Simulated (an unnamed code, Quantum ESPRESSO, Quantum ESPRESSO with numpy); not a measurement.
# Ca2SeO (invented, started as CuAu-ordered zincblende): band edges in two programs, part 3 of 4

Aim: do two plane-wave programs agree on the gap, masses and deformation potentials of Ca2SeO (invented, started as CuAu-ordered zincblende)?

Quantum ESPRESSO 7.5 and the unnamed code; DFT PBEsol, scalar-relativistic, plane waves, GBRV ultrasoft pseudopotentials (the session's first sound run).

So far, gap on the ground-state mesh (eV): step 2 (ground state, Quantum ESPRESSO) 1.83.

## (5) Transport from the interpolated bands, Quantum ESPRESSO

The bands are interpolated by star functions and summed on a fine mesh. With rigid bands and one relaxation time τ, the Seebeck coefficient is free of τ and the conductivities scale with it.

This step: DFT PBEsol, scalar-relativistic, plane waves, GBRV ultrasoft pseudopotentials (Quantum ESPRESSO with numpy post-processing).

Numbers from this step:

| Quantity | Value |
| --- | --- |
| hole density-of-states mass at 300 K | 0.798 m_e, all valleys |
| electron density-of-states mass at 300 K | 0.464 m_e, all valleys; rough where light |
| gap used | 1.829 eV |

Mean of the diagonal. Table of Seebeck coefficient by n-type doping:

```tsv
n-type doping (cm^-3)	300 K (μV/K)	600 K (μV/K)	900 K (μV/K)
1.0e17	-591	-685	-741
1.0e18	-394	-487	-543
3.0e18	-301	-393	-448
1.0e19	-204	-292	-346
3.0e19	-127	-204	-256
1.0e20	-65.6	-122	-165
3.0e20	-34.8	-68.1	-98.7
1.0e21	-17.2	-34.5	-51.1
```

Mean of the diagonal. The Seebeck coefficient by p-type doping:

```tsv
p-type doping (cm^-3)	300 K (μV/K)	600 K (μV/K)	900 K (μV/K)
1.0e17	667	822	934
1.0e18	469	624	736
3.0e18	376	529	641
1.0e19	277	428	538
3.0e19	194	338	446
1.0e20	121	251	348
3.0e20	88.4	192	268
1.0e21	84.7	146	194
```

Settings: bands on 12×12×14 points, 1445 star functions (5 a point), sums on 70×70×81; no shift of the gap.

## (6) Deformation potentials, Quantum ESPRESSO

Levels of different cells share no zero. Differences between bands need none; single edges are taken against the potential at the nuclei and a deep semicore band.

Numbers from this step:

- modulus for uniform scaling (Voigt): 68 GPa
- conduction volume potential: 5.172 eV, from the deepest semicore band
- valence volume potential: 4.115 eV, from the deepest semicore band
- longitudinal constants: 159.6, 159.6, 98.4 GPa, along x, y and z of the run's Cartesian frame, ions relaxed
- effective acoustic potentials: 5.04, 4.44 eV, electrons and holes, as the scattering model takes them: the volume part, with a shear part where a uniaxial potential or b and d were obtained; below cubic symmetry the r.m.s. over the strain directions that were run, each counted once
- bulk modulus: 61.2 GPa
- volume deformation potential of the gap: 1.057 eV, dE_gap/dlnV
- pressure coefficient of the gap: -21.1 meV/GPa

Central differences at +-0.01; hydro per unit volume strain; mean over a degenerate set; potential at the nuclei: smooth potential under a Gaussian of 0.2 Å, mean over atoms; neither reference gives absolute potentials. Deformation, by row:

```tsv
strain	band	point	kx (Å⁻¹)	ky (Å⁻¹)	kz (Å⁻¹)	dE/d(strain), from the electrostatic potential at the nuclei (eV)	the same from the deepest semicore band (eV)	lowest branch less the mean (eV)	highest branch less the mean (eV)
hydro	conduction	Γ	0	0	0	4.085	5.172	-	-
hydro	valence	Γ	0	0	0	3.027	4.115	-	-
xx	conduction	Γ	0	0	0	5.695	6.944	-	-
xx	valence	Γ	0	0	0	5.029	6.278	-	-
zz	conduction	Γ	0	0	0	0.865	1.603	-	-
zz	valence	Γ	0	0	0	-0.963	-0.225	-	-
```

One per cent more volume, by uniform scaling, moves the gap of 1.83 eV by +11 meV.

## (7) Zone-centre phonons and dielectric response, Quantum ESPRESSO

Polar scattering is set by the two dielectric constants and the longitudinal optical modes, which linear response at the zone centre gives.

This step: DFT PBEsol, scalar-relativistic, plane waves, GBRV ultrasoft pseudopotentials (Quantum ESPRESSO 7.5).

ph.in reads:

```
phonons
 &inputph
    prefix='x',
    outdir='./tmp',
    fildyn='g.dyn',
    tr2_ph=1.0d-16,
    epsil=.true.,
 /
0.000000000 0.000000000 0.000000000
```

scf.in reads:

```
 &control
    calculation='scf',
    prefix='x',
    outdir='./tmp',
    pseudo_dir='./pseudo',
    tprnfor=.true.,
    tstress=.true.,
 /
 &system
    ibrav=0,
    nat=4,
    ntyp=3,
    ecutwfc=45.0,
    ecutrho=270.0,
    occupations='fixed',
    nbnd=18,
 /
 &electrons
    conv_thr=1.0d-12,
    mixing_beta=0.7,
    electron_maxstep=100,
 /
ATOMIC_SPECIES
 O      15.9990  O.upf
 Se     78.9710  Se.upf
 Ca     40.0780  Ca.upf
CELL_PARAMETERS angstrom
     4.569271636    0.000000000    0.000000000
     0.000000000    4.569271636    0.000000000
     0.000000000    0.000000000    3.947503825
ATOMIC_POSITIONS crystal
 O      0.000000000   0.000000000   0.000000000
 Se     0.500000000   0.500000000   0.500000000
 Ca     0.000000000   0.500000000   0.000000000
 Ca     0.500000000   0.000000000   1.000000000
K_POINTS automatic
 6 6 4 0 0 0
```

Started as:

```console
$ OMP_NUM_THREADS=1 mpirun -n 4 ph.x -nk 4 -in ph.in > ph.out
```

What it wrote:

```text
[banner, memory and clock lines left out]
Program PHONON v.7.5

     ./tmp/x.save/

     IMPORTANT: XC functional enforced from input :
     Exchange-correlation= PBESOL
                           (   1   4  10   8   0   0   0)
     Any further DFT definition will be discarded
     Please, verify this is what you really want

     G-vector sticks info

     Check: negative core charge=   -0.000002
     Reading collected, re-writing distributed wavefunctions in ./tmp/

     Number and degeneracy of irreps per q-point
       N         xq(1)         xq(2)         xq(3)   N irreps
       1   0.000000000   0.000000000   0.000000000       8
        1   1   1   1   2   2   2   2

     Calculation of q =    0.0000000   0.0000000   0.0000000

     phonons

     bravais-lattice index     =            0
     lattice parameter (alat)  =       8.6347  a.u.
     unit-cell volume          =     556.1771 (a.u.)^3
     number of atoms/cell      =            4
     number of atomic types    =            3
     kinetic-energy cut-off    =      45.0000  Ry
     charge density cut-off    =     270.0000  Ry
     convergence threshold     =      1.0E-16
     beta                      =       0.7000
     number of iterations used =            4
     Exchange-correlation= PBESOL
                           (   1   4  10   8   0   0   0)

     celldm(1)=    8.63467  celldm(2)=    0.00000  celldm(3)=    0.00000
     celldm(4)=    0.00000  celldm(5)=    0.00000  celldm(6)=    0.00000

     crystal axes: (cart. coord. in units of alat)
               a(1) = (  1.0000  0.0000  0.0000 )
               a(2) = (  0.0000  1.0000  0.0000 )
               a(3) = (  0.0000  0.0000  0.8639 )

     reciprocal axes: (cart. coord. in units 2 pi/alat)
               b(1) = (  1.0000  0.0000  0.0000 )
               b(2) = (  0.0000  1.0000  0.0000 )
               b(3) = (  0.0000  0.0000  1.1575 )

     Atoms inside the unit cell:

     Cartesian axes

     site n.  atom      mass           positions (alat units)
        1  O      15.9990   tau(    1) = (    0.00000    0.00000    0.00000  )
        2  Se     78.9710   tau(    2) = (    0.50000    0.50000    0.43196  )
        3  Ca     40.0780   tau(    3) = (    0.00000    0.50000    0.00000  )
        4  Ca     40.0780   tau(    4) = (    0.50000    0.00000    0.86392  )

     Computing dynamical matrix for
                    q = (   0.0000000   0.0000000   0.0000000 )

     17 Sym.Ops. (with q -> -q+G )

     G cutoff =  509.9126  (  41667 G-vectors)     FFT grid: ( 45, 45, 40)
     G cutoff =  339.9417  (  22707 G-vectors)  smooth grid: ( 40, 40, 32)
     number of k points=    30
                       cart. coord. in units 2pi/alat
        k(    1) = (   0.0000000   0.0000000   0.0000000), wk =   0.0138889
        k(    2) = (   0.0000000   0.0000000   0.2893773), wk =   0.0277778
        k(    3) = (   0.0000000   0.0000000  -0.5787546), wk =   0.0138889
        k(    4) = (   0.0000000   0.1666667   0.0000000), wk =   0.0555556
        k(    5) = (   0.0000000   0.1666667   0.2893773), wk =   0.1111111
        k(    6) = (   0.0000000   0.1666667  -0.5787546), wk =   0.0555556
        k(    7) = (   0.0000000   0.3333333   0.0000000), wk =   0.0555556
        k(    8) = (   0.0000000   0.3333333   0.2893773), wk =   0.1111111
        k(    9) = (   0.0000000   0.3333333  -0.5787546), wk =   0.0555556
        k(   10) = (   0.0000000  -0.5000000   0.0000000), wk =   0.0277778
        k(   11) = (   0.0000000  -0.5000000   0.2893773), wk =   0.0555556
        k(   12) = (   0.0000000  -0.5000000  -0.5787546), wk =   0.0277778
        k(   13) = (   0.1666667   0.1666667   0.0000000), wk =   0.0555556
        k(   14) = (   0.1666667   0.1666667   0.2893773), wk =   0.1111111
        k(   15) = (   0.1666667   0.1666667  -0.5787546), wk =   0.0555556
        k(   16) = (   0.1666667   0.3333333   0.0000000), wk =   0.1111111
[...]
k(   23) = (   0.3333333   0.3333333   0.2893773), wk =   0.1111111
        k(   24) = (   0.3333333   0.3333333  -0.5787546), wk =   0.0555556
        k(   25) = (   0.3333333  -0.5000000   0.0000000), wk =   0.0555556
        k(   26) = (   0.3333333  -0.5000000   0.2893773), wk =   0.1111111
        k(   27) = (   0.3333333  -0.5000000  -0.5787546), wk =   0.0555556
        k(   28) = (  -0.5000000  -0.5000000   0.0000000), wk =   0.0138889
        k(   29) = (  -0.5000000  -0.5000000   0.2893773), wk =   0.0277778
        k(   30) = (  -0.5000000  -0.5000000  -0.5787546), wk =   0.0138889

     PseudoPot. # 1 for O  read from file:
     ./pseudo/O.upf
     Pseudo is Ultrasoft + core correction, Zval =  6.0
     Using radial grid of  737 points,  5 beta functions with:
                l(1) =   0
                l(2) =   0
                l(3) =   1
                l(4) =   1
                l(5) =   2
     Q(r) pseudized with  8 coefficients,  rinner =    0.900   0.900   0.900
                                                       0.900   0.900

     PseudoPot. # 2 for Se read from file:
     ./pseudo/Se.upf
     Pseudo is Ultrasoft + core correction, Zval =  6.0
     Using radial grid of  877 points,  6 beta functions with:
                l(1) =   0
                l(2) =   0
                l(3) =   1
                l(4) =   1
                l(5) =   2
                l(6) =   2
     Q(r) pseudized with  8 coefficients,  rinner =    1.300   1.300   1.300
                                                       1.300   1.300

     PseudoPot. # 3 for Ca read from file:
     ./pseudo/Ca.upf
     Pseudo is Ultrasoft + core correction, Zval = 10.0
     Using radial grid of  845 points,  6 beta functions with:
                l(1) =   0
                l(2) =   0
                l(3) =   1
                l(4) =   1
                l(5) =   2
                l(6) =   2
     Q(r) pseudized with  8 coefficients,  rinner =    1.500   1.500   1.500
                                                       1.500   1.500

     Mode symmetry, D_4h(4/mmm) point group:

     Electric field:
     Dielectric constant
     Born effective charges as d Force / d E

     Atomic displacements:
     There are    8 irreducible representations

     Representation     1      1 modes -  To be done

     Representation     2      1 modes -  To be done

     Representation     3      1 modes -  To be done

     Representation     4      1 modes -  To be done

     Representation     5      2 modes -  To be done

     Representation     6      2 modes -  To be done

     Representation     7      2 modes -  To be done

     Representation     8      2 modes -  To be done

     Alpha used in Ewald sum =   2.5000

     Electric Fields Calculation

[...]
Ez  (        0.00000        0.00000        2.30153 )
           atom    4  Ca    Mean Z*:        2.46687
      Ex  (        2.59574        0.00000        0.00000 )
      Ey  (        0.00000        2.50334        0.00000 )
      Ez  (        0.00000        0.00000        2.30153 )

          Effective charges Sum: Mean:       -0.10319
             -0.00703        0.00000        0.00000
              0.00000       -0.00703        0.00000
              0.00000        0.00000       -0.29552

          Effective charges (d Force / dE) in cartesian axis with asr applied:
           atom    1  O     Mean Z*:       -2.70911
      E*x (       -3.29727        0.00000        0.00000 )
      E*y (        0.00000       -3.29727        0.00000 )
      E*z (        0.00000        0.00000       -1.53280 )
           atom    2  Se    Mean Z*:       -2.27622
      E*x (       -1.80533        0.00000        0.00000 )
      E*y (        0.00000       -1.80533        0.00000 )
      E*z (        0.00000        0.00000       -3.21802 )
           atom    3  Ca    Mean Z*:        2.49267
      E*x (        2.50509        0.00000        0.00000 )
      E*y (        0.00000        2.59750        0.00000 )
      E*z (        0.00000        0.00000        2.37541 )
           atom    4  Ca    Mean Z*:        2.49267
      E*x (        2.59750        0.00000        0.00000 )
      E*y (        0.00000        2.50509        0.00000 )
      E*z (        0.00000        0.00000        2.37541 )

     Representation #   1 mode #   1

     Self-consistent Calculation

      thresh= 1.000E-02 alpha_mix =  0.700 |ddv_scf|^2 =  2.727E-06

      thresh= 1.651E-04 alpha_mix =  0.700 |ddv_scf|^2 =  1.557E-07

      thresh= 3.946E-05 alpha_mix =  0.700 |ddv_scf|^2 =  7.867E-09

      thresh= 8.870E-06 alpha_mix =  0.700 |ddv_scf|^2 =  2.098E-11

      thresh= 4.581E-07 alpha_mix =  0.700 |ddv_scf|^2 =  1.843E-13

      thresh= 4.293E-08 alpha_mix =  0.700 |ddv_scf|^2 =  6.774E-15

      thresh= 8.230E-09 alpha_mix =  0.700 |ddv_scf|^2 =  3.062E-16

      thresh= 1.750E-09 alpha_mix =  0.700 |ddv_scf|^2 =  1.483E-17

     End of self-consistent calculation

     Convergence has been achieved

     Representation #   2 mode #   2

     Self-consistent Calculation

[...]
End of self-consistent calculation

     Convergence has been achieved

     Representation #   3 mode #   3

     Self-consistent Calculation

[...]
End of self-consistent calculation

     Convergence has been achieved

     Representation #   4 mode #   4

     Self-consistent Calculation

[...]
End of self-consistent calculation

     Convergence has been achieved

     Representation #   5 modes #   5   6

     Self-consistent Calculation

[...]
End of self-consistent calculation

     Convergence has been achieved

     Representation #   6 modes #   7   8

     Self-consistent Calculation

[...]
End of self-consistent calculation

     Convergence has been achieved

     Representation #   7 modes #   9  10

     Self-consistent Calculation

[...]
End of self-consistent calculation

     Convergence has been achieved

     Representation #   8 modes #  11  12

     Self-consistent Calculation

      thresh= 1.000E-02 alpha_mix =  0.700 |ddv_scf|^2 =  1.262E-06

      thresh= 1.123E-04 alpha_mix =  0.700 |ddv_scf|^2 =  3.418E-07

      thresh= 5.847E-05 alpha_mix =  0.700 |ddv_scf|^2 =  5.076E-09

      thresh= 7.124E-06 alpha_mix =  0.700 |ddv_scf|^2 =  3.161E-11

      thresh= 5.622E-07 alpha_mix =  0.700 |ddv_scf|^2 =  1.842E-12

      thresh= 1.357E-07 alpha_mix =  0.700 |ddv_scf|^2 =  2.767E-14

      thresh= 1.663E-08 alpha_mix =  0.700 |ddv_scf|^2 =  1.582E-15

      thresh= 3.978E-09 alpha_mix =  0.700 |ddv_scf|^2 =  2.309E-17

     End of self-consistent calculation

     Convergence has been achieved

     Number of q in the star =    1
     List of q in the star:
          1   0.000000000   0.000000000   0.000000000

          Dielectric constant in cartesian axis

          (       4.722988376       0.000000000       0.000000000 )
          (       0.000000000       4.722988376       0.000000000 )
          (       0.000000000       0.000000000       5.794526456 )

          Effective charges (d Force / dE) in cartesian axis without acoustic sum rule applied (asr)

           atom    1  O     Mean Z*:       -2.73491
      Ex  (       -3.29903        0.00000        0.00000 )
      Ey  (        0.00000       -3.29903        0.00000 )
      Ez  (        0.00000        0.00000       -1.60667 )
           atom    2  Se    Mean Z*:       -2.30202
      Ex  (       -1.80708        0.00000        0.00000 )
      Ey  (        0.00000       -1.80708        0.00000 )
      Ez  (        0.00000        0.00000       -3.29190 )
           atom    3  Ca    Mean Z*:        2.46687
      Ex  (        2.50334        0.00000        0.00000 )
      Ey  (        0.00000        2.59574        0.00000 )
      Ez  (        0.00000        0.00000        2.30153 )
           atom    4  Ca    Mean Z*:        2.46687
      Ex  (        2.59574        0.00000        0.00000 )
      Ey  (        0.00000        2.50334        0.00000 )
      Ez  (        0.00000        0.00000        2.30153 )

          Effective charges Sum: Mean:       -0.10319
             -0.00703        0.00000        0.00000
              0.00000       -0.00703        0.00000
              0.00000        0.00000       -0.29552

          Effective charges (d Force / dE) in cartesian axis with asr applied:
           atom    1  O     Mean Z*:       -2.70911
      E*x (       -3.29727        0.00000        0.00000 )
      E*y (        0.00000       -3.29727        0.00000 )
      E*z (        0.00000        0.00000       -1.53280 )
           atom    2  Se    Mean Z*:       -2.27622
      E*x (       -1.80533        0.00000        0.00000 )
      E*y (        0.00000       -1.80533        0.00000 )
      E*z (        0.00000        0.00000       -3.21802 )
           atom    3  Ca    Mean Z*:        2.49267
      E*x (        2.50509        0.00000        0.00000 )
      E*y (        0.00000        2.59750        0.00000 )
      E*z (        0.00000        0.00000        2.37541 )
           atom    4  Ca    Mean Z*:        2.49267
      E*x (        2.59750        0.00000        0.00000 )
      E*y (        0.00000        2.50509        0.00000 )
      E*z (        0.00000        0.00000        2.37541 )

     Diagonalizing the dynamical matrix

     q = (    0.000000000   0.000000000   0.000000000 )

 **************************************************************************
     freq (    1) =      -0.146418 [THz] =      -4.883993 [cm-1]
     freq (    2) =      -0.146418 [THz] =      -4.883993 [cm-1]
     freq (    3) =      -0.106496 [THz] =      -3.552334 [cm-1]
     freq (    4) =       1.569977 [THz] =      52.368783 [cm-1]
     freq (    5) =       4.476118 [THz] =     149.307237 [cm-1]
     freq (    6) =       4.476118 [THz] =     149.307237 [cm-1]
     freq (    7) =       4.637918 [THz] =     154.704295 [cm-1]
     freq (    8) =       6.321301 [THz] =     210.855909 [cm-1]
     freq (    9) =       7.310095 [THz] =     243.838528 [cm-1]
     freq (   10) =       7.310095 [THz] =     243.838528 [cm-1]
     freq (   11) =       9.172377 [THz] =     305.957550 [cm-1]
     freq (   12) =       9.172377 [THz] =     305.957550 [cm-1]
 **************************************************************************

     Mode symmetry, D_4h(4/mmm) point group:

     freq (   1-   2) =         -4.9  [cm-1]   --> E_u  X_5' M_5'  I
     freq (   3-   3) =         -3.6  [cm-1]   --> A_2u X_4' M_4'  I
     freq (   4-   4) =         52.4  [cm-1]   --> B_2u X_3' M_3'
     freq (   5-   6) =        149.3  [cm-1]   --> E_u  X_5' M_5'  I
     freq (   7-   7) =        154.7  [cm-1]   --> A_2u X_4' M_4'  I
     freq (   8-   8) =        210.9  [cm-1]   --> A_2u X_4' M_4'  I
     freq (   9-  10) =        243.8  [cm-1]   --> E_u  X_5' M_5'  I
     freq (  11-  12) =        306.0  [cm-1]   --> E_u  X_5' M_5'  I
```

ε∞:

```
4.72 0.00 0.00
0.00 4.72 0.00
0.00 0.00 5.79
```

Born charge (rows field, columns displacement), before the sum rule (e), principal values of the symmetric part by kind of site:

```tsv
atom	atoms with these values	low	middle	high	mean
O1	1	-3.30	-3.30	-1.61	-2.73
Se2	1	-3.29	-1.81	-1.81	-2.30
Ca3	2	2.30	2.50	2.60	2.47
```

In full for Se2:

```
-1.81  0.00  0.00
 0.00 -1.81  0.00
 0.00  0.00 -3.29
```

Normalised displacements of the dynamical-matrix file; no sum rule. Modes at Γ, with each element's share of the kinetic energy:

```tsv
mode	frequency (cm⁻¹)	symmetry	O %	Se %	Ca %
1	-4.9	E_u X_5' M_5' I	9	45	46
2	-4.9	E_u X_5' M_5' I	9	45	46
3	-3.6	A_2u X_4' M_4' I	9	45	46
4	52.4	B_2u X_3' M_3'	0	0	100
5	149.3	E_u X_5' M_5' I	5	53	41
6	149.3	E_u X_5' M_5' I	5	53	41
7	154.7	A_2u X_4' M_4' I	5	55	40
8	210.9	A_2u X_4' M_4' I	86	0	14
9	243.8	E_u X_5' M_5' I	14	1	85
10	243.8	E_u X_5' M_5' I	14	1	85
11	306.0	E_u X_5' M_5' I	71	1	28
12	306.0	E_u X_5' M_5' I	71	1	28
```

Displacements in mode 4 (52.4 cm⁻¹), the largest set to 1:
```
O1   0.00  0.00  0.00
Se2  0.00  0.00  0.00
Ca3  0.00  0.00 -1.00
Ca4  0.00  0.00  1.00
```

Displacements in mode 6 (149.3 cm⁻¹), the largest set to 1:
```
O1   0.15 -0.64  0.00
Se2 -0.22  0.94  0.00
Ca3  0.14 -1.00  0.00
Ca4  0.23 -0.58  0.00
```

The sum of the Born charges reaches 0.30 e in its largest component instead of zero, so the field response is not converged.

(Continued in part 4 of 4.)

[Launcher and loader lines and one remark on files are left out of these logs.]

[Logs are printed without paths, hosts, clocks, repeated set-up lines and the standing remarks that a program may print on its own settings, such as how far it seeks lower states.]

[Hosts, paths, dates, database ids (printed as entryN), source tags and the programs' standing remarks are cut or masked in the printed files.]
